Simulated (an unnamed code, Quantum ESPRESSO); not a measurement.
# Screening and band shifts of 1T-VO2, 1 layer, part 4 of 6

Aim: how 1T-VO2, 1 layer screens a field along its normal, and what the field does to its bands.

Quantum ESPRESSO 7.5; plane-wave DFT, LDA, GBRV ultrasoft pseudopotentials; geometry and cross-check by the unnamed code with PAW datasets.

So far. Step 4 (Potential by pp.x): The vacuum is flat to 0.1 meV/Å, so its level is well defined. Inside the slab the curve depends on the local part of the pseudopotentials; only the vacuum level has a meaning of its own. Step 6 (SCF with pw.x: field 0.1 V/Å): The dipole goes from 0.0000 to 0.0123 e Å, 0.1226 e Å per V/Å.

### Step 7. Potential by pp.x

Input file f1.pot.in:

```
&inputpp
  prefix = 'f1'
  outdir = './out'
  filplot = 'f1.pot.dat'
  plot_num = 11
/
```

The run is started by

```console
$ OMP_NUM_THREADS=1 mpirun -n 4 pp.x -in f1.pot.in > f1.pot.out
```

Numbers from this step:

- slope of the potential above: 0.10000 eV/Å
- upper vacuum line continued to the top atoms, over the Fermi level: 6.755 eV
- slope of the potential below: 0.10000 eV/Å
- lower vacuum line continued to the bottom atoms, over the Fermi level: 6.864 eV

The slope in the vacuum is 0.100 eV/Å for an applied 0.10 V/Å, as it should be.

### Step 8. SCF with pw.x: field 0.2 V/Å

Input file f2.in:

```
&control
  prefix = 'f2'
  outdir = './out'
  pseudo_dir = './pseudo'
  calculation = 'scf'
  tprnfor = .true.
  tefield = .true.
  dipfield = .true.
/
&system
  ibrav = 0
  nat = 3
  ntyp = 2
  ecutwfc = 40
  ecutrho = 200
  occupations = 'smearing'
  smearing = 'fd'
  degauss = 0.004
  edir = 3
  emaxpos = 0.97
  eopreg = 0.04
  eamp = 0.00388938
  nspin = 2
  starting_magnetization(2) = 0.17
/
&electrons
  conv_thr = 1e-09
  mixing_beta = 0.4
  electron_maxstep = 120
  mixing_mode = 'plain'
  startingpot = 'file'
/
ATOMIC_SPECIES
  O   15.9990  o_lda_v1.2.uspp.F.UPF
  V   50.9415  v_lda_v1.4.uspp.F.UPF
CELL_PARAMETERS angstrom
  2.88449999302507 -0.00000000000000 -0.00000000000000
  -1.44224999651254 2.49805027117575 -0.00000000000000
  -0.00000000000000 -0.00000000000000 19.28155417720000
ATOMIC_POSITIONS crystal
  O   0.666666666667 0.333333333333 0.448355595993
  V   0.000000000000 -0.000000000000 0.500000002581
  O   0.333333333333 0.666666666667 0.551644401427
K_POINTS automatic
  12 12 1 0 0 0
```

The run is started by

```console
$ cp -r out/f0.save out/f2.save
$ OMP_NUM_THREADS=1 mpirun -n 4 pw.x -nk 4 -in f2.in > f2.out
```

Output:

```text
[banner, memory and clock lines left out]
Program PWSCF v.7.5 starts
[...]
number of electrons       =        25.00
     number of Kohn-Sham states=           17
     kinetic-energy cutoff     =      40.0000  Ry
     charge density cutoff     =     200.0000  Ry
[...]
number of k points=    74  Fermi-Dirac smearing, width (Ry)=  0.0040
[...]
Dense  grid:    44877 G-vectors     FFT dimensions: (  25,  25, 180)
[...]
The initial density is read from file :
[...]
negative rho (up, down):  6.221E-04 1.681E-03
[...]
Starting wfcs are   18 randomized atomic wfcs
[...]
negative rho (up, down):  6.215E-04 1.681E-03
[...]
estimated scf accuracy    <       0.00772981 Ry
     total magnetization       =     1.00 Bohr mag/cell
     absolute magnetization    =     1.05 Bohr mag/cell
[...]
negative rho (up, down):  6.212E-04 1.680E-03
[...]
estimated scf accuracy    <       0.04540375 Ry
     total magnetization       =     1.00 Bohr mag/cell
     absolute magnetization    =     1.05 Bohr mag/cell
[...]
negative rho (up, down):  6.227E-04 1.681E-03
[...]
estimated scf accuracy    <       0.00006867 Ry
     total magnetization       =     1.00 Bohr mag/cell
     absolute magnetization    =     1.05 Bohr mag/cell
[...]
negative rho (up, down):  6.221E-04 1.681E-03
[...]
estimated scf accuracy    <       0.00002800 Ry
     total magnetization       =     1.00 Bohr mag/cell
     absolute magnetization    =     1.05 Bohr mag/cell
[...]
negative rho (up, down):  6.220E-04 1.681E-03
[...]
estimated scf accuracy    <       0.00000164 Ry
     total magnetization       =     1.00 Bohr mag/cell
     absolute magnetization    =     1.05 Bohr mag/cell
[...]
negative rho (up, down):  6.220E-04 1.681E-03
[...]
estimated scf accuracy    <       0.00000021 Ry
     total magnetization       =     1.00 Bohr mag/cell
     absolute magnetization    =     1.05 Bohr mag/cell
[...]
negative rho (up, down):  6.220E-04 1.681E-03
[...]
estimated scf accuracy    <       0.00000002 Ry
     total magnetization       =     1.00 Bohr mag/cell
     absolute magnetization    =     1.05 Bohr mag/cell
[...]
negative rho (up, down):  6.220E-04 1.681E-03
[...]
estimated scf accuracy    <          2.9E-09 Ry
     total magnetization       =     1.00 Bohr mag/cell
     absolute magnetization    =     1.05 Bohr mag/cell
[...]
negative rho (up, down):  6.220E-04 1.681E-03
[...]
Computed dipole along edir(3) :
        Dipole                0.0464 Ry au,          0.1178 Debye
        Dipole field          0.0006 Ry au,
        E field amplitude [Ha a.u.]:  3.8894E-03
        Potential amp.        0.2286 Ry
        Total length         34.9794 bohr
[...]
the Fermi energy is    -3.0691 ev
!    total energy              =    -209.84739240 Ry
     estimated scf accuracy    <          8.7E-11 Ry
     smearing contrib. (-TS)   =      -0.00125905 Ry
     internal energy E=F+TS    =    -209.84613335 Ry
[...]
one-electron contribution =   -1416.93066626 Ry
     hartree contribution      =     707.84575456 Ry
     xc contribution           =     -33.59534642 Ry
     ewald contribution        =     532.83445653 Ry
     electric field correction =      -0.00033178 Ry
     total magnetization       =     1.00 Bohr mag/cell
     absolute magnetization    =     1.05 Bohr mag/cell
     convergence has been achieved in   9 iterations
     negative rho (up, down):  6.220E-04 1.681E-03
[...]
Total force =     0.041287     Total SCF correction =     0.000028
[...]
```

Numbers from this step:

| Quantity | Value |
| --- | --- |
| free energy | -2855.1192 eV |
| energy at zero smearing | -2855.1107 eV |
| Fermi energy | -3.069 eV |
| dipole along the normal | 0.02453 e·Å |
| site moments | 8.00e-4, 0.7643, 7.00e-4 μB |

The dipole goes from 0.0000 to 0.0245 e Å, 0.1226 e Å per V/Å.

### Step 9. Electrostatic potential

Input file f2.pot.in:

```
&inputpp
  prefix = 'f2'
  outdir = './out'
  filplot = 'f2.pot.dat'
  plot_num = 11
/
```

The run is started by

```console
$ OMP_NUM_THREADS=1 mpirun -n 4 pp.x -in f2.pot.in > f2.pot.out
```

Read from the output:

* slope of the potential above: 0.2000 eV/Å
* upper vacuum line continued to the top atoms, over the Fermi level: 6.701 eV
* slope of the potential below: 0.2000 eV/Å
* lower vacuum line continued to the bottom atoms, over the Fermi level: 6.919 eV

The slope in the vacuum is 0.200 eV/Å for an applied 0.20 V/Å, as it should be.

### Step 10. Bands along a path: field 0.2 V/Å

Input file f2.bands.in:

```
&control
  prefix = 'f2.bands'
  outdir = './out'
  pseudo_dir = './pseudo'
  calculation = 'bands'
  tefield = .true.
  dipfield = .true.
/
&system
  ibrav = 0
  nat = 3
  ntyp = 2
  ecutwfc = 40
  ecutrho = 200
  occupations = 'smearing'
  smearing = 'fd'
  degauss = 0.004
  edir = 3
  emaxpos = 0.97
  eopreg = 0.04
  eamp = 0.00388938
  nbnd = 18
  nspin = 2
  starting_magnetization(2) = 0.17
/
&electrons
  conv_thr = 1e-07
  mixing_beta = 0.4
  electron_maxstep = 120
  mixing_mode = 'local-TF'
/
ATOMIC_SPECIES
  O   15.9990  o_lda_v1.2.uspp.F.UPF
  V   50.9415  v_lda_v1.4.uspp.F.UPF
CELL_PARAMETERS angstrom
  2.88449999302507 -0.00000000000000 -0.00000000000000
  -1.44224999651254 2.49805027117575 -0.00000000000000
  -0.00000000000000 -0.00000000000000 19.28155417720000
ATOMIC_POSITIONS crystal
  O   0.666666666667 0.333333333333 0.448355595993
  V   0.000000000000 -0.000000000000 0.500000002581
  O   0.333333333333 0.666666666667 0.551644401427
K_POINTS crystal_b
4
  0.0000000000 0.0000000000 0.0000000000 14
  0.5000000000 0.0000000000 0.0000000000 14
  0.3333333333 0.3333333333 0.0000000000 14
  0.0000000000 0.0000000000 0.0000000000 1
```

The run is started by

```console
$ cp -r out/f2.save out/f2.bands.save
$ cp out/f2.xml out/f2.bands.xml
$ OMP_NUM_THREADS=1 mpirun -n 4 pw.x -nk 4 -in f2.bands.in > f2.bands.out
```

Output:

```text
[banner, memory and clock lines left out]
Program PWSCF v.7.5 starts
[citation notice left out]

[...]
bravais-lattice index     =            0
     lattice parameter (alat)  =       5.4509  a.u.
     unit-cell volume          =     937.5844 (a.u.)^3
     number of atoms/cell      =            3
     number of atomic types    =            2
     number of electrons       =        25.00
     number of Kohn-Sham states=           18
     kinetic-energy cutoff     =      40.0000  Ry
     charge density cutoff     =     200.0000  Ry
     Exchange-correlation=  SLA  PZ   NOGX NOGC
                           (   1   1   0   0   0   0   0)

[...]
PseudoPot. # 1 for O  read from file:
     ./pseudo/o_lda_v1.2.uspp.F.UPF
     Pseudo is Ultrasoft + core correction, Zval =  6.0
     Generated by new atomic code, or converted to UPF format
     Using radial grid of  737 points,  5 beta functions with:
                l(1) =   0
                l(2) =   0
                l(3) =   1
                l(4) =   1
                l(5) =   2
     Q(r) pseudized with  8 coefficients,  rinner =    0.900   0.900   0.900
                                                       0.900   0.900

     PseudoPot. # 2 for V  read from file:
     ./pseudo/v_lda_v1.4.uspp.F.UPF
     Pseudo is Ultrasoft + core correction, Zval = 13.0
     Generated by new atomic code, or converted to UPF format
     Using radial grid of  853 points,  6 beta functions with:
                l(1) =   0
                l(2) =   0
                l(3) =   1
                l(4) =   1
                l(5) =   2
                l(6) =   2
     Q(r) pseudized with  8 coefficients,  rinner =    1.100   1.100   1.100
                                                       1.100   1.100

     atomic species   valence    mass     pseudopotential
     O                 6.00    15.99900     O ( 1.00)
     V                13.00    50.94150     V ( 1.00)

     Starting magnetic structure
     atomic species   magnetization
     O               0.000
     V               0.170

     No symmetry found

[...]
number of k points=    43  Fermi-Dirac smearing, width (Ry)=  0.0040
[...]
Dense  grid:    44877 G-vectors     FFT dimensions: (  25,  25, 180)

     Smooth grid:    31803 G-vectors     FFT dimensions: (  24,  24, 150)

     Check: negative core charge=   -0.000002
     Generating pointlists ...
     new r_m :   0.2775 (alat units)  1.5125 (a.u.) for type    1
     new r_m :   0.2775 (alat units)  1.5125 (a.u.) for type    2

     The potential is recalculated from file :
     ./out/f2.bands.save/charge-density

     negative rho (up, down):  6.220E-04 1.681E-03

     Adding external electric field

     Computed dipole along edir(3) :
        Dipole                0.0464 Ry au,          0.1178 Debye
        Dipole field          0.0006 Ry au,

        E field amplitude [Ha a.u.]:  3.8894E-03
        Potential amp.        0.2286 Ry
        Total length         34.9794 bohr

     Adding external electric field

     Computed dipole along edir(3) :
        Dipole                0.0464 Ry au,          0.1178 Debye
        Dipole field          0.0006 Ry au,

        E field amplitude [Ha a.u.]:  3.8894E-03
        Potential amp.        0.2286 Ry
        Total length         34.9794 bohr

     Starting wfcs are   18 randomized atomic wfcs

     Band Structure Calculation
     Davidson diagonalization with overlap

     ethr =  4.00E-10,  avg # of iterations = 37.2

     End of band structure calculation

 ------ SPIN UP ------------

          k = 0.0000 0.0000 0.0000 (  4069 PWs)   bands (ev):

   -68.6091 -42.6489 -42.6285 -42.6285 -22.7554 -20.8607  -9.4054  -9.1050
    -9.1050  -5.9870  -5.3968  -5.3968  -3.7755  -3.7755  -1.9497   0.6262
     0.6262   2.4173

          k = 0.0357 0.0206 0.0000 (  4095 PWs)   bands (ev):

   -68.6083 -42.6477 -42.6343 -42.6297 -22.7377 -20.8673  -9.3851  -9.1222
    -9.0912  -5.9555  -5.4926  -5.4484  -3.7358  -3.7248  -1.9513   0.5830
     0.6182   2.4520

[...]
```

Band numbers count within the set of bands kept for display. Electronic bands along the path, in eV, zero at the Fermi level; # counts the bands kept:

```
  point  up #6  up #7  up #8  up #9  down #6  down #7  down #8  down #9
      Γ  -2.33  -0.71  -0.71   1.12    -2.31     0.19     0.19     1.96
halfway  -2.31  -0.22   0.24   0.95    -2.27     0.53     1.03     1.79
      M  -3.04  -0.38   0.23   0.62    -2.98     0.42     1.12     1.50
halfway  -3.18  -0.23   0.39   0.65    -3.10     0.67     1.21     1.43
      K  -3.58  -0.30   0.66   0.67    -3.51     0.70     1.39     1.40
halfway  -2.32   0.00   0.34   0.81    -2.27     0.84     1.00     1.68
      Γ  -2.33  -0.71  -0.71   1.12    -2.31     0.19     0.19     1.96
```

Upper empty bands that drop with the field can be states of the vacuum, held by the sawtooth; they depend on the cell's width.

### Step 11. Ground state: field 0.3 V/Å

f3.in is the input of step 8 with these lines changed:

```diff
@@ -1,3 +1,3 @@
 &control
-  prefix = 'f2'
+  prefix = 'f3'
   outdir = './out'
@@ -21,3 +21,3 @@
   eopreg = 0.04
-  eamp = 0.00388938
+  eamp = 0.00583407
   nspin = 2
```

The run is started by

```console
$ cp -r out/f0.save out/f3.save
$ OMP_NUM_THREADS=1 mpirun -n 4 pw.x -nk 4 -in f3.in > f3.out
```

Output:

```text
[banner, memory and clock lines left out]
Program PWSCF v.7.5 starts
[...]
number of electrons       =        25.00
     number of Kohn-Sham states=           17
     kinetic-energy cutoff     =      40.0000  Ry
     charge density cutoff     =     200.0000  Ry
[...]
number of k points=    74  Fermi-Dirac smearing, width (Ry)=  0.0040
[...]
Dense  grid:    44877 G-vectors     FFT dimensions: (  25,  25, 180)
[...]
The initial density is read from file :
[...]
negative rho (up, down):  6.221E-04 1.681E-03
[...]
Starting wfcs are   18 randomized atomic wfcs
[...]
negative rho (up, down):  6.205E-04 1.680E-03
[...]
estimated scf accuracy    <       0.01744469 Ry
     total magnetization       =     1.00 Bohr mag/cell
     absolute magnetization    =     1.05 Bohr mag/cell
[...]
negative rho (up, down):  6.201E-04 1.679E-03
[...]
estimated scf accuracy    <       0.10225848 Ry
     total magnetization       =     1.00 Bohr mag/cell
     absolute magnetization    =     1.05 Bohr mag/cell
[...]
negative rho (up, down):  6.225E-04 1.680E-03
[...]
estimated scf accuracy    <       0.00033331 Ry
     total magnetization       =     1.00 Bohr mag/cell
     absolute magnetization    =     1.05 Bohr mag/cell
[...]
negative rho (up, down):  6.221E-04 1.681E-03
[...]
estimated scf accuracy    <       0.00001530 Ry
     total magnetization       =     1.00 Bohr mag/cell
     absolute magnetization    =     1.05 Bohr mag/cell
[...]
negative rho (up, down):  6.219E-04 1.681E-03
[...]
estimated scf accuracy    <       0.00000225 Ry
     total magnetization       =     1.00 Bohr mag/cell
     absolute magnetization    =     1.05 Bohr mag/cell
[...]
negative rho (up, down):  6.220E-04 1.681E-03
[...]
estimated scf accuracy    <       0.00000032 Ry
     total magnetization       =     1.00 Bohr mag/cell
     absolute magnetization    =     1.05 Bohr mag/cell
[...]
negative rho (up, down):  6.219E-04 1.681E-03
[...]
estimated scf accuracy    <       0.00000003 Ry
     total magnetization       =     1.00 Bohr mag/cell
     absolute magnetization    =     1.05 Bohr mag/cell
[...]
negative rho (up, down):  6.219E-04 1.681E-03
[...]
estimated scf accuracy    <          7.2E-09 Ry
     total magnetization       =     1.00 Bohr mag/cell
     absolute magnetization    =     1.05 Bohr mag/cell
[...]
negative rho (up, down):  6.219E-04 1.681E-03
[...]
Computed dipole along edir(3) :
        Dipole                0.0696 Ry au,          0.1768 Debye
        Dipole field          0.0009 Ry au,
        E field amplitude [Ha a.u.]:  5.8341E-03
        Potential amp.        0.3429 Ry
        Total length         34.9794 bohr
[...]
the Fermi energy is    -3.0538 ev
!    total energy              =    -209.84761781 Ry
     estimated scf accuracy    <          3.2E-10 Ry
     smearing contrib. (-TS)   =      -0.00125914 Ry
     internal energy E=F+TS    =    -209.84635867 Ry
[...]
one-electron contribution =   -1416.92870104 Ry
     hartree contribution      =     707.84391637 Ry
     xc contribution           =     -33.59528371 Ry
     ewald contribution        =     532.83445653 Ry
     electric field correction =      -0.00074681 Ry
     total magnetization       =     1.00 Bohr mag/cell
     absolute magnetization    =     1.05 Bohr mag/cell
     convergence has been achieved in   9 iterations
     negative rho (up, down):  6.219E-04 1.681E-03
[...]
Total force =     0.041656     Total SCF correction =     0.000047
[...]
```

Numbers from this step:

* free energy: -2855.1223 eV
* energy at zero smearing: -2855.1137 eV
* Fermi energy: -3.054 eV
* dipole along the normal: 0.03681 e·Å

The dipole goes from 0.0000 to 0.0368 e Å, 0.1227 e Å per V/Å.

### Step 12. Electrostatic potential

Input file f3.pot.in:

```
&inputpp
  prefix = 'f3'
  outdir = './out'
  filplot = 'f3.pot.dat'
  plot_num = 11
/
```

The run is started by

```console
$ OMP_NUM_THREADS=1 mpirun -n 4 pp.x -in f3.pot.in > f3.pot.out
```

Read from the output:

```
slope of the potential above                                          : 0.3000 eV/Å
upper vacuum line continued to the top atoms, over the Fermi level    : 6.648 eV
slope of the potential below                                          : 0.3000 eV/Å
lower vacuum line continued to the bottom atoms, over the Fermi level : 6.975 eV
```

The slope in the vacuum is 0.300 eV/Å for an applied 0.30 V/Å, as it should be.

Each curve counts from the Fermi level of its own run.

The runs together. The potential energy by z:

```
z (Å)  potential at 0 V/Å (eV)  potential at 0.1 V/Å (eV)  potential at 0.2 V/Å (eV)  potential at 0.3 V/Å (eV)
    0                     6.81                       6.40                       6.00                       5.60
    1                     6.81                       6.10                       5.39                       4.68
    2                     6.81                       6.20                       5.59                       4.98
    3                     6.81                       6.30                       5.79                       5.28
    4                     6.81                       6.40                       5.99                       5.58
    5                     6.81                       6.50                       6.19                       5.88
    6                     6.81                       6.60                       6.39                       6.18
    7                     6.75                       6.64                       6.53                       6.41
    8                     4.08                       4.04                       4.01                       3.98
    9                    -11.1                      -11.1                      -11.1                      -11.1
   10                    -14.9                      -14.9                      -14.9                      -14.9
   11                    -1.31                      -1.29                      -1.27                      -1.25
   12                     6.64                       6.72                       6.81                       6.90
   13                     6.80                       6.99                       7.17                       7.35
   14                     6.81                       7.09                       7.37                       7.66
   15                     6.81                       7.19                       7.57                       7.96
   16                     6.81                       7.29                       7.77                       8.26
   17                     6.81                       7.39                       7.97                       8.56
   18                     6.81                       7.49                       8.17                       8.86
   19                     6.81                       6.97                       7.13                       7.29
```

(Part 4 of 6 ends here.)

[Logs are printed without paths, hosts, clocks, repeated set-up lines and the standing remarks that a program may print on its own settings, such as how far it seeks lower states.]

[Hosts, paths, dates, database ids (printed as entryN), source tags and the programs' standing remarks are cut or masked in the printed files.]

[Maps of the electrostatic potential energy from the unnamed code leave out the sawtooth potential of an applied field or a dipole correction, so their vacuum need not be flat; planar profiles and work functions include it.]
